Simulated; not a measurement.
# HfTe2 (model cell, started as fluorite): following an unstable mode

Which phase does HfTe2 (model cell, started as fluorite) fall into along its unstable mode, and how much energy does it gain?

Program: an electronic-structure code. Level of theory: DFT PBEsol, scalar-relativistic, plane waves, PAW; PAW set soft_1. Results are calculated unless marked as measured.

The structure was built from a prototype and need not be the compound's stable phase.

### Step 1. Starting point

It takes space group Fm-3m (No. 225, cubic). Conventional cell: a = 6.988 Å, b = 6.988 Å, c = 6.988 Å, α = 90.00°, β = 90.00°, γ = 90.00°. Nearest to Hf lie 8 Te at 3.03 Å. Nearest to Te lie 4 Hf at 3.03 Å. Farther neighbours and most contacts between anions are not listed.

### Step 2. Response at finite wavevector

The cell comes from relaxations at this level that are not shown. Stability and thermal properties need the whole zone. Linear response on a 4×4×4 q mesh gives force constants as far as a supercell of that size would.

The input, input.yaml:

```yaml
crystal:
  lattice:
    - [0.0, 3.4941924676, 3.4941924676]
    - [3.4941924676, 0.0, 3.4941924676]
    - [3.4941924676, 3.4941924676, 0.0]
  atoms:
    - { symbol: Hf, position: [0.0, 0.0, 0.0] }
    - { symbol: Te, position: [0.25, 0.25, 0.25] }
    - { symbol: Te, position: [0.75, 0.75, 0.75] }
kpoints:
  mp_grid: { grid: [12, 12, 12] }
hamiltonian:
  xc: pbesol
  pseudopotentials: { kind: paw, paw: { folder: soft_1 }, xc_functional: pbe }
scf:
  occupations: { method: methfessel_paxton, width: 0.2 }
output:
  eigenvalues: true
phonons:
  method: dfpt
  qmesh: [4, 4, 4]
  temperatures: { t_max: 1000, t_step: 50 }
  qpath:
    path:
      - [[0.0, 0.0, 0.0], [0.5, 0.0, 0.5], [0.625, 0.25, 0.625]]
      - [[0.375, 0.375, 0.75], [0.0, 0.0, 0.0], [0.5, 0.5, 0.5], [0.5, 0.25, 0.75], [0.5, 0.0, 0.5]]
    npoints: 10
```

On the command line:

```sh
dft run input.yaml --threads 4 --pin off --max-ram 10240MiB --backend cpu --events-out ev --progress --plain --runs-dir out
```

Numbers of over 12 decimals in the logs are rounded to 6 here.

The program printed:

```text
Warning: phonons: the dynamical matrix that this run interpolates holds no multipole term above the dipole-dipole one, and a site of this crystal is no centre of inversion, so its interpolated transverse optical and acoustic branches and sound speeds can stay off near Gamma, and the density of states and the thermodynamics with them. What a run solves at a wave vector of phonons.qpoints, Gamma apart, where the deck admits one, is free of this, and under fd what a larger phonons.supercell samples
Engine: dft, aarch64-unknown-linux-gnu
Pseudopotentials: kind: paw
Pseudopotential: Hf, paw, valence charge 26, recommended cutoff 420 eV (normal), soft_1/Hf.paw
Pseudopotential: Te, paw, valence charge 16, recommended cutoff 420 eV (normal), soft_1/Te.paw
Functional definition: PBEsol
  exchange = pbesol_x
  correlation = pbesol_c
Crystal: 3 atoms, lattice volume = 85.324 Å³
Basis set: ecut = 420 eV, 1687 PW (Γ), exchange–correlation on 72×72×72 points (8 copies of the dense FFT grid, shifted against one another)
Bands: 35, of which v1, the nominal top of the filled ones, is band 29 counted from 1 (28 counted from 0)
Symmetry: 48 space group operations
k-points: 72 of 1728
Non-local potential: Hf, projectors of the file, l = 0: 3, l = 1: 2, l = 2: 2, l = 3: 3
Non-local potential: Te, projectors of the file, l = 0: 2, l = 1: 2, l = 2: 2, l = 3: 1
PAW form: soft (Blöchl's): semilocal exchange-correlation on the pseudo side does not see the compensation charge
PAW frozen core: Hf, regenerated for the run's functional, and the local potential with it (the file was generated under x = pbe(κ = 0.804, μ = 0.219515), c = pbe(β = 0.066725))
PAW frozen core: Te, regenerated for the run's functional, and the local potential with it (the file was generated under x = pbe(κ = 0.804, μ = 0.219515), c = pbe(β = 0.066725))
PAW one-centre angular grid: Hf, 590 points (default); XC on 64 Gauss nodes
PAW one-centre angular grid: Te, 590 points (default); XC on 64 Gauss nodes
Initial density: superposition of atomic densities (chi_scale 0.1, normalization cell, long waves kept (reshape's long-wave potential 0.00 eV rms))
Initial wavefunctions: pseudopotential atomic-orbital guess
Functional: x = pbesol(κ = 0.804, μ = 0.123457), c = pbesol(β = 0.046)
SCF iter   1: F=—  HF=-29405.740341 eV  |F-HF|=—  |Δ(HF+E_count)|=         —  Δρ=7.94e-2  dr2=1.37e1  ethr=3.10e-3  ⟨swp⟩=5.9  Hψ=9529  notcnv=0
preconditioner: auto → LDOS  [metal: Δε(μ)=0.002 eV  Ē_g=12.539 eV  σ=0.200 eV  W_gap=0.01  n_scr=26 (ndim 8)  ℏωp=22.0 eV  f_vac=0.048  D(μ)=6.28/eV (n_scr^D=64)  β→1.0]
SCF iter   2: F=—  HF=-29403.786194 eV  |F-HF|=—  |Δ(HF+E_count)|=    1.95e0  S|Δr|=    0.00e0  Δρ=4.29e-2  dr2=1.55e0  ethr=3.10e-3  ⟨swp⟩=4.0  Hψ=6170  notcnv=0  defer=11
preconditioner: auto → Kerker (q_TF=auto, 2.558 Å⁻¹)  [metal: Δε(μ)=0.080 eV  Ē_g=10.821 eV  σ=0.200 eV  W_gap=0.32  n_scr=26 (ndim 8)  ℏωp=22.0 eV  f_vac=0.052  D(μ)=1.00/eV (n_scr^D=0)  β→0.5]
SCF iter   3: F=—  HF=-29403.317172 eV  |F-HF|=—  |Δ(HF+E_count)|=   4.69e-1  S|Δr|=    0.00e0  Δρ=1.09e-2  dr2=1.51e-1  ethr=2.67e-3  ⟨swp⟩=3.0  Hψ=5383  notcnv=0  defer=2
SCF iter   4: F=—  HF=-29403.302630 eV  |F-HF|=—  |Δ(HF+E_count)|=   1.45e-2  S|Δr|=    0.00e0  Δρ=6.30e-3  dr2=5.22e-2  ethr=2.60e-4  ⟨swp⟩=2.2  Hψ=4178  notcnv=0  defer=2
SCF iter   5: F=—  HF=-29403.285677 eV  |F-HF|=—  |Δ(HF+E_count)|=   1.70e-2  S|Δr|=    0.00e0  Δρ=2.47e-3  dr2=1.56e-2  ethr=9.00e-5  ⟨swp⟩=2.0  Hψ=3444  notcnv=0  defer=2
SCF iter   6: F=—  HF=-29403.281794 eV  |F-HF|=—  |Δ(HF+E_count)|=   3.88e-3  S|Δr|=    0.00e0  Δρ=1.25e-3  dr2=2.65e-3  ethr=2.70e-5  ⟨swp⟩=2.0  Hψ=4021  notcnv=0  defer=2
SCF iter   7: F=—  HF=-29403.282812 eV  |F-HF|=—  |Δ(HF+E_count)|=   1.02e-3  S|Δr|=    0.00e0  Δρ=4.21e-4  dr2=2.55e-4  ethr=4.57e-6  ⟨swp⟩=2.0  Hψ=2982  notcnv=0  defer=1
SCF iter   8: F=—  HF=-29403.283104 eV  |F-HF|=—  |Δ(HF+E_count)|=   2.92e-4  S|Δr|=    0.00e0  Δρ=1.32e-4  dr2=1.63e-5  ethr=4.40e-7  ⟨swp⟩=2.0  Hψ=4631  notcnv=0  defer=1
SCF iter   9: F=—  HF=-29403.283130 eV  |F-HF|=—  |Δ(HF+E_count)|=   2.59e-5  S|Δr|=    0.00e0  Δρ=3.63e-5  dr2=1.61e-6  ethr=2.81e-8  ⟨swp⟩=2.0  Hψ=4697  notcnv=0  defer=1
SCF iter  10: F=—  HF=-29403.283134 eV  |F-HF|=—  |Δ(HF+E_count)|=   4.15e-6  S|Δr|=    0.00e0  Δρ=7.11e-6  dr2=4.77e-8  ethr=2.77e-9  ⟨swp⟩=2.0  Hψ=3649  notcnv=0  defer=1
[...]
SCF iter  12: F=—  HF=-29403.283134 eV  |F-HF|=—  |Δ(HF+E_count)|=   1.06e-8  S|Δr|=    0.00e0  Δρ=4.97e-7  dr2=1.74e-10  ethr=4.38e-12  ⟨swp⟩=3.0  Hψ=5469  notcnv=0  defer=1
SCF iter  13: F=—  HF=-29403.283134 eV  |F-HF|=—  |Δ(HF+E_count)|=  5.89e-10  S|Δr|=    0.00e0  Δρ=8.85e-8  dr2=4.70e-12  ethr=1.00e-12  ⟨swp⟩=4.7  Hψ=13747  notcnv=0
SCF iter  14: F=-29403.283134 eV  HF=-29403.283134 eV  |F-HF|=3.64e-12  |Δ(HF+E_count)|=  3.64e-12  S|Δr|=    0.00e0  Δρ=1.88e-8  dr2=2.11e-13  ethr=1.00e-12  ⟨swp⟩=5.8  Hψ=10847  notcnv=0
SCF 1 converged in 14 iterations: F = -29403.283134 eV  dr2 = 2.11e-13
  greatest PAW one-centre occupation: 0.998 electrons in one spin orbital (limit 2), on the Hf atom at site 0 (counted from 0), in its partial waves of l = 3
Initial density: read from a saved state, or passed on in memory by an earlier SCF of this step, an earlier step, the calling program or the single point that the run made first
iter 1 solved again at ethr=3.06e-7 eV; its pass at ethr=3.10e-3 eV (dr2=1.77e-4 eV) is discarded
SCF iter   1: F=—  HF=-29403.283136 eV  |F-HF|=—  |Δ(HF+E_count)|=         —  Δρ=5.79e-7  dr2=1.78e-10  ethr=3.06e-7  ⟨swp⟩=3.2  Hψ=16358  notcnv=0
eigensolver tolerance schedule: the retry pair's looser diagonalisation over-reported the residual by 994354.88 of it (diagonalisation noise at an unbounded share of the residual, at the tolerance the schedule requests for it); recorded, not acted on — ethr = c·dr2/N_el stays at c = 1.0e-1
preconditioner: auto → LDOS  [metal: Δε(μ)=0.068 eV  Ē_g=11.308 eV  σ=0.200 eV  W_gap=0.28  n_scr=26 (ndim 8)  ℏωp=22.0 eV  f_vac=0.072  D(μ)=1.32/eV (n_scr^D=8)  β→1.0]
SCF iter   2: F=—  HF=-29403.283134 eV  |F-HF|=—  |Δ(HF+E_count)|=   1.30e-6  S|Δr|=    0.00e0  Δρ=6.66e-7  dr2=2.26e-10  ethr=1.00e-12  ⟨swp⟩=4.1  Hψ=7311  notcnv=0
SCF iter   3: F=—  HF=-29403.283134 eV  |F-HF|=—  |Δ(HF+E_count)|=  4.37e-11  S|Δr|=    0.00e0  Δρ=3.18e-7  dr2=5.61e-11  ethr=1.00e-12  ⟨swp⟩=2.5  Hψ=4383  notcnv=0
SCF iter   4: F=—  HF=-29403.283134 eV  |F-HF|=—  |Δ(HF+E_count)|=  3.64e-12  S|Δr|=    0.00e0  Δρ=2.33e-7  dr2=2.87e-11  ethr=1.00e-12  ⟨swp⟩=1.0  Hψ=2520  notcnv=0
SCF iter   5: F=—  HF=-29403.283134 eV  |F-HF|=—  |Δ(HF+E_count)|=  7.28e-12  S|Δr|=    0.00e0  Δρ=1.71e-7  dr2=1.54e-11  ethr=1.00e-12  ⟨swp⟩=1.0  Hψ=2520  notcnv=0
SCF iter   6: F=-29403.283134 eV  HF=-29403.283134 eV  |F-HF|=0.00e0  |Δ(HF+E_count)|=  7.28e-12  S|Δr|=    0.00e0  Δρ=1.05e-7  dr2=5.88e-12  ethr=1.00e-12  ⟨swp⟩=2.5  Hψ=5249  notcnv=0
SCF 2 converged in 6 iterations: F = -29403.283134 eV  dr2 = 5.88e-12
phonons: the bands overlap, so this run is a metal and interpolates without the dipole-dipole term. If the crystal is really an insulator or semiconductor, its LO-TO splitting is missing
NSCF: frozen V_eff on 72 k-points
NSCF: frozen V_eff on 163 k-points
DFPT response loops at q = (0, 0, 0) (fractional): preconditioner auto → Kerker (q_TF=auto, 2.558 Å⁻¹) (partly filled bands, converged f_vac=0.072); β = 1.00, the filter's whole step (`scf.mixing.beta` (0.50) is not read by the response loops under this deck's `scf.mixing.preconditioner`; to damp them name `kerker` or `kerker_dos`, under which they read `scf.mixing.beta`, and type it under 1.00, their step now; both keys bind the ground state too); Broyden in place of MSR1
NSCF: frozen V_eff on 1872 k-points
DFPT response loops at q = (0, 0, 0.25) (fractional): mixed as the last ones told, above
NSCF: frozen V_eff on 952 k-points
DFPT response loops at q = (0, 0, -0.5) (fractional): mixed as the last ones told, above
NSCF: frozen V_eff on 1020 k-points
DFPT response loops at q = (0, 0.25, 0.25) (fractional): mixed as the last ones told, above
NSCF: frozen V_eff on 3456 k-points
DFPT response loops at q = (0, 0.25, -0.5) (fractional): mixed as the last ones told, above
phonons.qmesh, q = [0.0000, 0.2500, -0.5000]: its response loops start from zero, take more passes and end by a threshold: the memory limit or budget leaves too little room for the subspace of the ground state's own states beside the solves, or none could be made (phonons.method)
NSCF: frozen V_eff on 1872 k-points
DFPT response loops at q = (0, 0.25, -0.25) (fractional): mixed as the last ones told, above
NSCF: frozen V_eff on 560 k-points
DFPT response loops at q = (0, -0.5, -0.5) (fractional): mixed as the last ones told, above
NSCF: frozen V_eff on 1020 k-points
DFPT response loops at q = (0.25, -0.5, -0.25) (fractional): mixed as the last ones told, above
SCF converged after 14 iterations
Stability not checked: this state was not tested for a lower state beside it, because cold or Methfessel-Paxton smearing, or corrected tetrahedra, fill the levels in a way that the test cannot read (fill_not_monotonic; see scf.lower_state_search)
Free energy (F): -29403.283134 eV
Harris-Foulkes:  -29403.283134 eV  (|F-HF|=3.64e-12)
Internal energy: -29403.292039 eV  (E = F + TS)
E sigma→0 (E₀):  -29403.285361 eV
Entropy (-TS):   0.008904 eV (2.968 meV/atom)
Fermi energy:    12.315039 eV
--- Per-component energies (eV) ---
  E_band       = -614.031035
  E_kinetic    = 753.044663
  E_local      = -10800.822080  (includes V_loc(G=0)·N_el)
  E_nonlocal   = 203.361452
  E_hartree    = 5271.188636
  E_xc         = -507.210201
  E_vxc        = -458.003763  (∫ρ·V_xc dr)
  E_paw        = -16763.623285  (= ΣΔE_a)
  E_vpaw       = -853.988861  (= ΣTr[D̂ρ^β])
  E_aug_tail   = 0.000278  (compensation charges beyond the density's cutoff)
  E_ewald      = -7561.232181
  E_core_change = 2.000679  (= ΣΔE_core)
  E_smearing   = 0.008904  (= −TS)
  E_closure    = -0.000000  (closes the sum)
  Σ components = -29403.283134   (vs F -29403.283134, Δ=0.00e0)
--- Band table (eV; the first three rows and the last of 72) ---
  k-point 0: bands = [... 25 lower, 7.5504, 11.8134, 11.8134, 11.8134, 12.2248, 12.2248, 15.1888, 15.2227, ... 2 higher]
  k-point 1: bands = [... 25 lower, 7.7012, 11.3894, 11.3894, 11.4608, 12.6002, 12.6002, 14.7386, 15.2229, ... 2 higher]
  k-point 2: bands = [... 25 lower, 8.0865, 10.7042, 10.8446, 10.8446, 12.9321, 12.9321, 14.1930, 15.3274, ... 2 higher]
  k-point 71: bands = [... 25 lower, 9.1882, 9.1882, 10.8822, 12.5286, 13.0623, 13.1490, 14.5242, 14.5242, ... 2 higher]
--- Phonons (Γ-DFPT): 2 representative perturbations + reference (Σ response iterations 6) ---
  ASR residual: 8.506e-5 → 0.000e0 eV/Å²; symmetrization residual: 3.413e-6 eV/Å²
  ASR residual per site (eV/Å²): 6.59e-5 8.51e-5 8.51e-5
  Γ frequencies (cm⁻¹): 0.00 0.00 0.00 101.29 101.29 101.29 121.29 121.29 121.29
--- Phonons (arbitrary-q DFPT): 8 irreducible q on the 4×4×4 mesh ---
  q = [0.0000, 0.0000, 0.0000] (star 1, of the zone-centre solve; hermiticity 1.54e-6, symmetrization 6.30e-12): -0.00 -0.00 0.00 101.29 101.29 101.29 121.29 121.29 121.29
  q = [0.0000, 0.0000, 0.2500] (star 8, 2 solved perturbations on 936 of 1728 k-point pairs; hermiticity 5.52e-6, symmetrization 7.91e-12): 30.83 30.83 56.97 95.00 102.35 102.35 112.57 117.48 117.48
  q = [0.0000, 0.0000, -0.5000] (star 4, 2 solved perturbations on 476 of 1728 k-point pairs; hermiticity 4.71e-6, symmetrization 1.88e-11): 38.94 38.94 83.41 97.95 104.72 104.72 105.45 109.93 109.93
  q = [0.0000, 0.2500, 0.2500] (star 6, 4 solved perturbations in 1608 linear systems a pass and spin channel, the states on 510 of 1728 k-point pairs; hermiticity 3.34e-6, symmetrization 1.38e-12): 13.50 13.50 78.77 81.15 86.72 86.72 121.53 125.16 125.16
  q = [0.0000, 0.2500, -0.5000] (star 24, 4 solved perturbations in 5328 linear systems a pass and spin channel, the states on 1728 of 1728 k-point pairs; hermiticity 2.18e-5, symmetrization 4.13e-12): 11.35 31.45 47.79 71.81 85.05 94.06 119.98 121.30 132.55
  q = [0.0000, 0.2500, -0.2500] (star 12, 4 solved perturbations in 2892 linear systems a pass and spin channel, the states on 936 of 1728 k-point pairs; hermiticity 6.69e-6, symmetrization 4.28e-12): 25.13 45.92 69.74 80.72 96.24 100.35 109.32 111.27 128.06
  q = [0.0000, -0.5000, -0.5000] (star 3, 4 solved perturbations in 886 linear systems a pass and spin channel, the states on 280 of 1728 k-point pairs; hermiticity 1.69e-6, symmetrization 4.62e-12): -107.54 18.95 18.95 75.23 75.23 100.99 126.25 126.25 144.53
  q = [0.2500, -0.5000, -0.2500] (star 6, 4 solved perturbations in 1544 linear systems a pass and spin channel, the states on 510 of 1728 k-point pairs; hermiticity 6.99e-6, symmetrization 6.86e-12): -25.85 28.94 47.91 65.00 65.00 107.51 107.51 133.15 134.37
  sum rule: each row above includes the acoustic sum rule's correction from the zone centre's row sums; it moved no ω² by more than (0.43 cm⁻¹)²
  mesh force constants: q→R imaginary residual 8.83e-18; ASR residual 8.506e-5 → 0.000e0 eV/Å²; symmetrization residual 4.441e-15 eV/Å²
  interpolated dispersion: 62 rows × 9 modes
  density of states and harmonic sums: on the 16×16×16 q-mesh, interpolated from the force constants of a 4×4×4 supercell (no non-analytic term)
  largest difference from the sums on the solved wave vectors: F 5.32e-2 eV, S 6.05e-5 and C_V 9.25e-6 eV/K
  zero-point energy: 0.045803 eV/cell   skipped modes (ω ≤ 0): 42, of them read as no rigid motion or as one in doubt: 39 (2.717e-1 modes/cell left out, lowest -107.54 cm⁻¹)   left out of the sums: 3.03e-2 of the cell's modes: C_V's classical limit lies that fraction below 3 k_B per atom; for a crystal, a wire or a layer, F and S can be off by more, and a phonons.interpolated_qmesh denser along its periods is the remedy for the sampling
```

Run time: 49 min. Hardware: 4 threads of Arm Neoverse V1, shared host; peak memory 7.5 GiB; 3.2 h of CPU time.

In the SCF lines HF is the Harris–Foulkes energy and dr2 the Hartree energy of the density residual, in eV; the loop may stop once dr2 is under the threshold and the program's other checks hold. Hψ counts applications of the Hamiltonian.

This step gave:

- volume per atom: 28.44 Å³
- gap on the k-mesh: 0 eV
- sum-rule residual before enforcement: 8.51e-5 eV/Å²
- lowest frequency on the path: -107.5 cm⁻¹
- point group: m-3m
- highest frequency on the path or at a solved wavevector: 144.5 cm⁻¹
- highest optical mode at the zone centre (no LO-TO term): 121.3 cm⁻¹
- lowest optical zone-centre mode: 101.3 cm⁻¹
- lowest mode on the q mesh (acoustic modes at Γ apart): -107.5 cm⁻¹

Frequencies (cm⁻¹) solved at each irreducible wavevector; negative means imaginary. Frequencies by wavevector, by row:

```csv
q in reciprocal lattice units,star,mode 1,mode 2,mode 3,mode 4,mode 5,mode 6,mode 7,mode 8,mode 9
0 0 0,1,0,0,0,101.3,101.3,101.3,121.3,121.3,121.3
0 0 0.25,8,30.8,30.8,57,95,102.3,102.3,112.6,117.5,117.5
0 0 -0.5,4,38.9,38.9,83.4,98,104.7,104.7,105.5,109.9,109.9
0 0.25 0.25,6,13.5,13.5,78.8,81.2,86.7,86.7,121.5,125.2,125.2
0 0.25 -0.5,24,11.3,31.4,47.8,71.8,85,94.1,120,121.3,132.6
0 0.25 -0.25,12,25.1,45.9,69.7,80.7,96.2,100.3,109.3,111.3,128.1
0 -0.5 -0.5,3,-107.5,18.9,18.9,75.2,75.2,101,126.2,126.2,144.5
0.25 -0.5 -0.25,6,-25.9,28.9,47.9,65,65,107.5,107.5,133.2,134.4
```

Interpolated from a 4×4×4 q mesh. Phonon branches along the path, in cm⁻¹:

```csv
point,branch 1,branch 2,branch 3,branch 4,branch 5,branch 6,branch 7,branch 8,branch 9
Γ,0,0,0,101,101,101,121,121,121
halfway,14,14,79,81,87,87,122,125,125
X,-108,19,19,75,75,101,126,126,144
halfway,-95,25,29,72,77,100,124,125,143
U,-61,35,46,65,82,98,120,122,139
jump to K,-61,35,46,65,82,98,120,122,139
halfway,14,43,66,90,103,104,107,110,125
Γ,0,0,0,101,101,101,121,121,121
halfway,31,31,57,95,102,102,113,118,118
L,39,39,83,98,105,105,105,110,110
halfway,37,40,65,73,83,104,106,125,127
W,-26,29,48,65,65,108,108,133,134
halfway,-84,25,39,69,76,100,120,127,142
X,-108,19,19,75,75,101,126,126,144
```

The phonon branches as a text plot (rows in cm⁻¹):

```
    139 |        ***********                              *******
    129 |    ************   *****                    ************
    118 |*******        *****    **************   ****      ***
    108 |  **               *********       ****************
     97 |******  *************** *******************        *****
     87 |    ****         ***  **               *** ***
     76 |      * *********   **               **   ******   *****
     66 |    **         *********            *        ********
     55 |   *              *     *          *          *   **
     45 |       *        ******** **       *         ******  *
     34 |  *            ***      ****     * **************    *
     24 |        ********   ****    *    ***              *******
     13 | *  ****               *    *  **
      3 |****                    ********
     -8 |
    -18 |                                                *
    -29 |                  *                              *
    -39 |                                                  *
    -50 |        *
    -60 |                 *                                 *
    -71 |                *                                   *
    -81 |         **    *
    -92 |              *                                      *
   -102 |           ***                                        **
         Γ           X  U|K            Γ         L        W     X
```

Symmetry leaves 8 wavevectors to solve. The lowest mode among them, the acoustic zeros apart, lies at q = (0, -0.5, -0.5) and is imaginary, 107.5i cm⁻¹, so the energy falls along it.

(Part 1 of 2 ends here.)

[Logs are printed without paths, hosts, clocks, repeated set-up lines and the standing remarks that a program may print on its own settings, such as how far it seeks lower states.]

[Hosts, paths, dates, database ids (printed as entryN), source tags and the programs' standing remarks are cut or masked in the printed files.]
